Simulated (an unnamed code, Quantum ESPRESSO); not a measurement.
# Mode couplings of SrCa in the L11 ordering in a second program, part 2 of 4

Each step names its level of theory.

So far. Step 2 (Tight relaxation): The largest force is now zero by symmetry and the largest stress component 0.0091 GPa. Step 3 (Ground state with pw.x): With these potentials, mesh and smearing the cell is at -0.009 GPa. The relaxed cell has a = 4.029, c = 19.634 Å (conventional setting).

The structure was built from a prototype and need not be the compound's stable phase.

### 4. Phonons and couplings with ph.x: cold smearing of 0.2 eV

Level of this step: DFT PBEsol, scalar-relativistic, plane waves, GBRV ultrasoft pseudopotentials (Quantum ESPRESSO).

ph.x gives each mode's frequency and linewidth; λ of a mode follows from Gaussian double-delta sums over the k mesh, here at four widths.

The input, ph.in:

```
phonons and couplings
&inputph
   prefix = 'x'
   outdir = './tmp'
   tr2_ph = 1.0d-15
   fildyn = 'x.dyn'
   fildvscf = 'dvscf'
   ldisp = .true.
   nq1 = 2
   nq2 = 2
   nq3 = 2
   electron_phonon = 'simple'
   el_ph_ngauss = 0
   el_ph_sigma = 0.00734986
   el_ph_nsigma = 4
   alpha_mix(1) = 0.5
   amass(1) = 40.078
   amass(2) = 87.62
/
```

The run is started by

```bash
OMP_NUM_THREADS=1 mpirun -n 4 ph.x -nk 4 -in ph.in > ph.x.log
```

What it wrote:

```text
[banner, memory and clock lines left out]
Program PHONON v.7.5

     ./tmp/x.save/

     IMPORTANT: XC functional enforced from input :
     Exchange-correlation= PBESOL
                           (   1   4  10   8   0   0   0)
     Any further DFT definition will be discarded
     Please, verify this is what you really want

     G-vector sticks info

     negative rho (up, down):  6.635E-02 0.000E+00
     Reading collected, re-writing distributed wavefunctions in ./tmp/

     Dynamical matrices for ( 2, 2, 2)  uniform grid of q-points
     (   4 q-points):
       N         xq(1)         xq(2)         xq(3)
       1   0.000000000   0.000000000   0.000000000
       2   0.304261990   0.304261990  -0.914886445
       3   0.608523981  -0.610624455  -0.610624455
       4  -0.306362465  -0.306362465  -0.306362465

     Number and degeneracy of irreps per q-point
       N         xq(1)         xq(2)         xq(3)   N irreps
       1   0.000000000   0.000000000   0.000000000       4
        1   1   2   2
       2   0.304261990   0.304261990  -0.914886445       6
     No degeneracy
       3   0.608523981  -0.610624455  -0.610624455       6
     No degeneracy
       4  -0.306362465  -0.306362465  -0.306362465       4
        1   2   1   2

     Saving dvscf to file. Distribute only q points, not irreducible representations.

     Calculation of q =    0.0000000   0.0000000   0.0000000

     phonons and couplings

     bravais-lattice index     =            0
     lattice parameter (alat)  =      13.1257  a.u.
     unit-cell volume          =     620.7639 (a.u.)^3
     number of atoms/cell      =            2
     number of atomic types    =            2
     kinetic-energy cut-off    =      45.0000  Ry
     charge density cut-off    =     360.0000  Ry
     convergence threshold     =      1.0E-15
     beta                      =       0.5000
     number of iterations used =            4
     Exchange-correlation= PBESOL
                           (   1   4  10   8   0   0   0)

     celldm(1)=   13.12568  celldm(2)=    0.00000  celldm(3)=    0.00000
     celldm(4)=    0.00000  celldm(5)=    0.00000  celldm(6)=    0.00000

     crystal axes: (cart. coord. in units of alat)
               a(1) = (  0.8174  0.4073  0.4073 )
               a(2) = (  0.4073  0.8174  0.4073 )
               a(3) = (  0.4073  0.4073  0.8174 )

     reciprocal axes: (cart. coord. in units 2 pi/alat)
               b(1) = (  1.8298 -0.6085 -0.6085 )
               b(2) = ( -0.6085  1.8298 -0.6085 )
               b(3) = ( -0.6085 -0.6085  1.8298 )

     Atoms inside the unit cell:

     Cartesian axes

     site n.  atom      mass           positions (alat units)
        1  Ca     40.0780   tau(    1) = (    0.00000    0.00000    0.00000  )
        2  Sr     87.6200   tau(    2) = (    0.81603    0.81603    0.81603  )

     Computing dynamical matrix for
                    q = (   0.0000000   0.0000000   0.0000000 )

     13 Sym.Ops. (with q -> -q+G )

     G cutoff = 1571.0362  (  71511 G-vectors)     FFT grid: ( 80, 80, 80)
     G cutoff =  785.5181  (  25295 G-vectors)  smooth grid: ( 60, 60, 60)

     number of k points=    32  Marzari-Vanderbilt smearing, width (Ry)=  0.0147

     PseudoPot. # 1 for Ca read from file:
     ./pseudo/Ca.upf
     Pseudo is Ultrasoft + core correction, Zval = 10.0
     Using radial grid of  845 points,  6 beta functions with:
                l(1) =   0
                l(2) =   0
                l(3) =   1
                l(4) =   1
                l(5) =   2
                l(6) =   2
     Q(r) pseudized with  8 coefficients,  rinner =    1.500   1.500   1.500
                                                       1.500   1.500

     PseudoPot. # 2 for Sr read from file:
     ./pseudo/Sr.upf
     Pseudo is Ultrasoft + core correction, Zval = 10.0
     Using radial grid of  883 points,  6 beta functions with:
                l(1) =   0
                l(2) =   0
                l(3) =   1
                l(4) =   1
                l(5) =   2
                l(6) =   2
     Q(r) pseudized with  6 coefficients,  rinner =    1.400   1.400   1.400
                                                       1.400   1.400

     Mode symmetry, D_3d (-3m)  point group:

     Atomic displacements:
     There are    4 irreducible representations

     Representation     1      1 modes -  To be done

     Representation     2      1 modes -  To be done

     Representation     3      2 modes -  To be done

     Representation     4      2 modes -  To be done

     Alpha used in Ewald sum =   2.8000

     negative rho (up, down):  6.635E-02 0.000E+00

     Representation #   1 mode #   1

     Self-consistent Calculation

     Pert. #  1: Fermi energy shift (Ry) =     0.0000E+00     0.0000E+00

      thresh= 1.000E-02 alpha_mix =  0.500 |ddv_scf|^2 =  9.108E-06

     Pert. #  1: Fermi energy shift (Ry) =     0.0000E+00     0.0000E+00

      thresh= 3.018E-04 alpha_mix =  0.500 |ddv_scf|^2 =  1.335E-05

     Pert. #  1: Fermi energy shift (Ry) =     0.0000E+00     0.0000E+00

      thresh= 3.654E-04 alpha_mix =  0.500 |ddv_scf|^2 =  1.925E-09

     Pert. #  1: Fermi energy shift (Ry) =     0.0000E+00     0.0000E+00

      thresh= 4.388E-06 alpha_mix =  0.500 |ddv_scf|^2 =  2.331E-10

     Pert. #  1: Fermi energy shift (Ry) =     0.0000E+00     0.0000E+00

      thresh= 1.527E-06 alpha_mix =  0.500 |ddv_scf|^2 =  4.567E-12

     Pert. #  1: Fermi energy shift (Ry) =     0.0000E+00     0.0000E+00

      thresh= 2.137E-07 alpha_mix =  0.500 |ddv_scf|^2 =  1.984E-13

     Pert. #  1: Fermi energy shift (Ry) =     0.0000E+00     0.0000E+00

      thresh= 4.454E-08 alpha_mix =  0.500 |ddv_scf|^2 =  1.697E-14

     Pert. #  1: Fermi energy shift (Ry) =     0.0000E+00     0.0000E+00

      thresh= 1.303E-08 alpha_mix =  0.500 |ddv_scf|^2 =  5.766E-16

     End of self-consistent calculation

     Convergence has been achieved

     Representation #   2 mode #   2

     Self-consistent Calculation

     Pert. #  1: Fermi energy shift (Ry) =     0.0000E+00     0.0000E+00

      thresh= 1.000E-02 alpha_mix =  0.500 |ddv_scf|^2 =  7.261E-06

     Pert. #  1: Fermi energy shift (Ry) =     0.0000E+00     0.0000E+00

      thresh= 2.695E-04 alpha_mix =  0.500 |ddv_scf|^2 =  1.037E-05

     Pert. #  1: Fermi energy shift (Ry) =     0.0000E+00     0.0000E+00

      thresh= 3.221E-04 alpha_mix =  0.500 |ddv_scf|^2 =  3.359E-09

     Pert. #  1: Fermi energy shift (Ry) =     0.0000E+00     0.0000E+00

      thresh= 5.795E-06 alpha_mix =  0.500 |ddv_scf|^2 =  3.032E-10

     Pert. #  1: Fermi energy shift (Ry) =     0.0000E+00     0.0000E+00

      thresh= 1.741E-06 alpha_mix =  0.500 |ddv_scf|^2 =  5.738E-12

[...]
k = 0.6099 0.6099-1.0156 (  3158 PWs)   bands (ev):

[...]
k = 0.3036 0.3036-1.3220 (  3171 PWs)   bands (ev):

[...]
8.9524   9.6432   9.7918  10.1776

          k = 1.2184-0.8135-0.8135 (  3158 PWs)   bands (ev):

[...]
8.5797   8.6620   9.7023   9.8904

          k = 0.9121-1.1198-1.1198 (  3141 PWs)   bands (ev):

[...]
8.6024   9.1807   9.9753  10.2885

          k = 1.1170-0.9149-0.5085 (  3170 PWs)   bands (ev):

   -36.6121 -30.7882 -17.6843 -17.6734 -17.6441 -12.8567 -12.8030 -12.7506
     3.4734   3.6797   6.2004   6.3348   7.0517   7.0867   8.1836   8.4865
     8.5207   9.3619   9.8449  10.0471

          k = 0.8107-1.2212-0.8149 (  3152 PWs)   bands (ev):

   -36.6121 -30.7881 -17.6846 -17.6731 -17.6441 -12.8574 -12.8016 -12.7505
     2.6827   5.4150   5.4593   6.4379   6.7410   7.5319   8.0908   8.2561
     8.3454   9.4334   9.9337  10.6346

          k =-0.3064-0.3064-0.3064 (  3152 PWs)   bands (ev):

   -36.6158 -30.8012 -17.6905 -17.6287 -17.6287 -12.8303 -12.6966 -12.6966
     2.5049   2.5183   6.7039   6.7767   7.7150   7.7150   8.1258   8.1258
     8.5339   8.5339   9.7119   9.7119

          k =-0.6127-0.6127-0.6127 (  3171 PWs)   bands (ev):

   -36.6158 -30.8012 -17.6917 -17.6287 -17.6287 -12.8259 -12.6965 -12.6965
     1.4781   4.3005   5.4482   7.5503   7.5503   7.7414   7.7498   7.7498
     8.9889   8.9889  10.2950  10.2950

     the Fermi energy is     5.4106 ev

     Writing config to output data dir ./tmp/_ph0/x.q_4/x.save/ :
     XML data file

     phonons and couplings

     bravais-lattice index     =            0
     lattice parameter (alat)  =      13.1257  a.u.
     unit-cell volume          =     620.7639 (a.u.)^3
     number of atoms/cell      =            2
     number of atomic types    =            2
     kinetic-energy cut-off    =      45.0000  Ry
     charge density cut-off    =     360.0000  Ry
     convergence threshold     =      1.0E-15
     beta                      =       0.5000
     number of iterations used =            4
     Exchange-correlation= PBESOL
                           (   1   4  10   8   0   0   0)

     celldm(1)=   13.12568  celldm(2)=    0.00000  celldm(3)=    0.00000
     celldm(4)=    0.00000  celldm(5)=    0.00000  celldm(6)=    0.00000

     crystal axes: (cart. coord. in units of alat)
               a(1) = (  0.8174  0.4073  0.4073 )
               a(2) = (  0.4073  0.8174  0.4073 )
               a(3) = (  0.4073  0.4073  0.8174 )

     reciprocal axes: (cart. coord. in units 2 pi/alat)
               b(1) = (  1.8298 -0.6085 -0.6085 )
               b(2) = ( -0.6085  1.8298 -0.6085 )
               b(3) = ( -0.6085 -0.6085  1.8298 )

     Atoms inside the unit cell:

     Cartesian axes

     site n.  atom      mass           positions (alat units)
        1  Ca     40.0780   tau(    1) = (    0.00000    0.00000    0.00000  )
        2  Sr     87.6200   tau(    2) = (    0.81603    0.81603    0.81603  )

     Computing dynamical matrix for
                    q = (  -0.3063625  -0.3063625  -0.3063625 )

     13 Sym.Ops. (with q -> -q+G )

     G cutoff = 1571.0362  (  71511 G-vectors)     FFT grid: ( 80, 80, 80)
     G cutoff =  785.5181  (  25295 G-vectors)  smooth grid: ( 60, 60, 60)

     number of k points=    64  Marzari-Vanderbilt smearing, width (Ry)=  0.0147

     PseudoPot. # 1 for Ca read from file:
     ./pseudo/Ca.upf
     Pseudo is Ultrasoft + core correction, Zval = 10.0
     Using radial grid of  845 points,  6 beta functions with:
[...]
l(5) =   2
                l(6) =   2
     Q(r) pseudized with  8 coefficients,  rinner =    1.500   1.500   1.500
                                                       1.500   1.500

     PseudoPot. # 2 for Sr read from file:
     ./pseudo/Sr.upf
     Pseudo is Ultrasoft + core correction, Zval = 10.0
     Using radial grid of  883 points,  6 beta functions with:
                l(1) =   0
                l(2) =   0
                l(3) =   1
                l(4) =   1
                l(5) =   2
                l(6) =   2
     Q(r) pseudized with  6 coefficients,  rinner =    1.400   1.400   1.400
                                                       1.400   1.400

     Mode symmetry, D_3d (-3m)  point group:

     Atomic displacements:
     There are    4 irreducible representations

     Representation     1      1 modes -  To be done

     Representation     2      2 modes -  To be done

     Representation     3      1 modes -  To be done

     Representation     4      2 modes -  To be done

     Alpha used in Ewald sum =   2.8000

     negative rho (up, down):  6.635E-02 0.000E+00

     Representation #   1 mode #   1

     Self-consistent Calculation

[...]
End of self-consistent calculation

     Convergence has been achieved

     Representation #   2 modes #   2   3

     Self-consistent Calculation

[...]
End of self-consistent calculation

     Convergence has been achieved

     Representation #   3 mode #   4

     Self-consistent Calculation

[...]
thresh= 1.812E-08 alpha_mix =  0.500 |ddv_scf|^2 =  6.237E-15

      thresh= 7.897E-09 alpha_mix =  0.500 |ddv_scf|^2 =  6.237E-17

     End of self-consistent calculation

     Convergence has been achieved

     Representation #   4 modes #   5   6

     Self-consistent Calculation

      thresh= 1.000E-02 alpha_mix =  0.500 |ddv_scf|^2 =  1.667E-07

      thresh= 4.083E-05 alpha_mix =  0.500 |ddv_scf|^2 =  5.656E-10

      thresh= 2.378E-06 alpha_mix =  0.500 |ddv_scf|^2 =  1.319E-10

      thresh= 1.149E-06 alpha_mix =  0.500 |ddv_scf|^2 =  1.461E-12

      thresh= 1.209E-07 alpha_mix =  0.500 |ddv_scf|^2 =  6.966E-15

      thresh= 8.346E-09 alpha_mix =  0.500 |ddv_scf|^2 =  5.871E-16

     End of self-consistent calculation

     Convergence has been achieved

     Number of q in the star =    1
     List of q in the star:
          1  -0.306362465  -0.306362465  -0.306362465

     Diagonalizing the dynamical matrix

     q = (   -0.306362465  -0.306362465  -0.306362465 )

 **************************************************************************
     freq (    1) =       0.926013 [THz] =      30.888471 [cm-1]
     freq (    2) =       0.926013 [THz] =      30.888471 [cm-1]
     freq (    3) =       1.618321 [THz] =      53.981381 [cm-1]
     freq (    4) =       1.618321 [THz] =      53.981381 [cm-1]
     freq (    5) =       2.168432 [THz] =      72.331114 [cm-1]
     freq (    6) =       3.350283 [THz] =     111.753410 [cm-1]
 **************************************************************************

     Mode symmetry, D_3d (-3m)  point group:

     freq (   1-   2) =         30.9  [cm-1]   --> E_g  L_3
     freq (   3-   4) =         54.0  [cm-1]   --> E_u  L_3'
     freq (   5-   5) =         72.3  [cm-1]   --> A_1g L_1
     freq (   6-   6) =        111.8  [cm-1]   --> A_2u L_2'

     Gaussian Broadening:   0.007 Ry, ngauss=   0
     DOS = 30.188676 states/spin/Ry/Unit Cell at Ef=  5.401608 eV
     double delta at Ef =**********
[...]
Gaussian Broadening:   0.015 Ry, ngauss=   0
     DOS = 22.916789 states/spin/Ry/Unit Cell at Ef=  5.389862 eV
     double delta at Ef =**********
[...]
Gaussian Broadening:   0.022 Ry, ngauss=   0
     DOS = 19.605255 states/spin/Ry/Unit Cell at Ef=  5.377249 eV
     double delta at Ef =**********
[...]
lambda(    5)=  0.0480   gamma=    4.23 GHz
     lambda(    6)=  0.0271   gamma=    5.69 GHz

     Gaussian Broadening:   0.029 Ry, ngauss=   0
     DOS = 18.253633 states/spin/Ry/Unit Cell at Ef=  5.359412 eV
     double delta at Ef =932.540536
     lambda(    1)=  0.1724   gamma=    2.58 GHz
     lambda(    2)=  0.1724   gamma=    2.58 GHz
     lambda(    3)=  0.0237   gamma=    1.08 GHz
     lambda(    4)=  0.0237   gamma=    1.08 GHz
     lambda(    5)=  0.0378   gamma=    3.10 GHz
     lambda(    6)=  0.0257   gamma=    5.03 GHz
```

Numbers from this step:

| Property | Result |
| --- | --- |
| highest frequency, solved or plainly interpolated | 137.2 cm⁻¹ |
| omega log against width | 6.998, 6.765, 7.124, 7.541 meV, at widths 0.1 to 0.4 eV |

As ph.x prints them, no sum rule imposed; at the zone centre the sum is no linewidth. Double-delta sums:

| q1 | q2 | q3 | star | mode | omega (meV) | lambda_q, sigma 0.1 eV | lambda_q, sigma 0.2 eV | lambda_q, sigma 0.3 eV | lambda_q, sigma 0.4 eV | half width at sigma 0.2 (meV) |
| --- | --- | --- | --- | --- | --- | --- | --- | --- | --- | --- |
| 0 | 0 | 0 | 1 | 1 | -0.4556 | 0 | 0 | 0 | 0 | 4.14e-5 |
| 0 | 0 | 0 | 1 | 2 | 0.5497 | 0 | 0 | 0 | 0 | 8.27e-5 |
| 0 | 0 | 0 | 1 | 3 | 0.5497 | 0 | 0 | 0 | 0 | 8.27e-5 |
| 0 | 0 | 0 | 1 | 4 | 7.953 | 0.0161 | 0.0112 | 0.0168 | 0.0252 | 0.003763 |
| 0 | 0 | 0 | 1 | 5 | 7.953 | 0.0161 | 0.0112 | 0.0168 | 0.0252 | 0.003763 |
| 0 | 0 | 0 | 1 | 6 | 16.24 | 0.0169 | 0.0094 | 0.0142 | 0.0199 | 0.01311 |
| 0 | 0 | -0.5 | 3 | 1 | 8.711 | 0.0282 | 0.0287 | 0.0322 | 0.0343 | 0.01154 |
| 0 | 0 | -0.5 | 3 | 2 | 9.281 | 0.0085 | 0.0127 | 0.0163 | 0.0202 | 0.00579 |
| 0 | 0 | -0.5 | 3 | 3 | 11.98 | 9.00e-4 | 0.0015 | 0.004 | 0.0066 | 0.001117 |
| 0 | 0 | -0.5 | 3 | 4 | 14.09 | 0.0105 | 0.0108 | 0.0099 | 0.0104 | 0.01137 |
| 0 | 0 | -0.5 | 3 | 5 | 14.58 | 0.0099 | 0.0127 | 0.0155 | 0.0183 | 0.01427 |
| 0 | 0 | -0.5 | 3 | 6 | 15.78 | 0.0141 | 0.0193 | 0.0197 | 0.0213 | 0.02539 |
| 0 | -0.5 | -0.5 | 3 | 1 | 6.672 | 0.0171 | 0.0097 | 0.0209 | 0.0352 | 0.002316 |
| 0 | -0.5 | -0.5 | 3 | 2 | 6.912 | 0.0543 | 0.0349 | 0.0395 | 0.0476 | 0.008809 |
| 0 | -0.5 | -0.5 | 3 | 3 | 12.78 | 0.0245 | 0.011 | 0.0094 | 0.0098 | 0.009471 |
| 0 | -0.5 | -0.5 | 3 | 4 | 13.14 | 0.0191 | 0.0079 | 0.0062 | 0.0064 | 0.007237 |
| 0 | -0.5 | -0.5 | 3 | 5 | 15.7 | 0.0057 | 0.0114 | 0.016 | 0.0213 | 0.01485 |
| 0 | -0.5 | -0.5 | 3 | 6 | 17.01 | 0.063 | 0.0234 | 0.0148 | 0.0123 | 0.03577 |
| -0.5 | -0.5 | -0.5 | 1 | 1 | 3.83 | 0.3236 | 0.2707 | 0.2118 | 0.1724 | 0.02101 |
| -0.5 | -0.5 | -0.5 | 1 | 2 | 3.83 | 0.3236 | 0.2707 | 0.2118 | 0.1724 | 0.02101 |
| -0.5 | -0.5 | -0.5 | 1 | 3 | 6.693 | 0.0107 | 0.0132 | 0.017 | 0.0237 | 0.003143 |
| -0.5 | -0.5 | -0.5 | 1 | 4 | 6.693 | 0.0107 | 0.0132 | 0.017 | 0.0237 | 0.003143 |
| -0.5 | -0.5 | -0.5 | 1 | 5 | 8.968 | 0.0483 | 0.0602 | 0.048 | 0.0378 | 0.02564 |
| -0.5 | -0.5 | -0.5 | 1 | 6 | 13.86 | 0.0237 | 0.029 | 0.0271 | 0.0257 | 0.02949 |

Mean over the q mesh without its centre; few wavevectors enter, so none of the widths can be taken as converged. Table of coupling constant λ, lambda by Gaussian width:

| Gaussian width (eV) | coupling constant λ, lambda |
| --- | --- |
| 0.100 | 0.215 |
| 0.200 | 0.173 |
| 0.300 | 0.164 |
| 0.400 | 0.170 |

λ runs from 0.215 at 0.1 eV to 0.170 at 0.4 eV.

(Part 2 of 4 ends here.)

[Logs are printed without paths, hosts, clocks, repeated set-up lines and the standing remarks that a program may print on its own settings, such as how far it seeks lower states.]

[Hosts, paths, dates, database ids (printed as entryN), source tags and the programs' standing remarks are cut or masked in the printed files.]
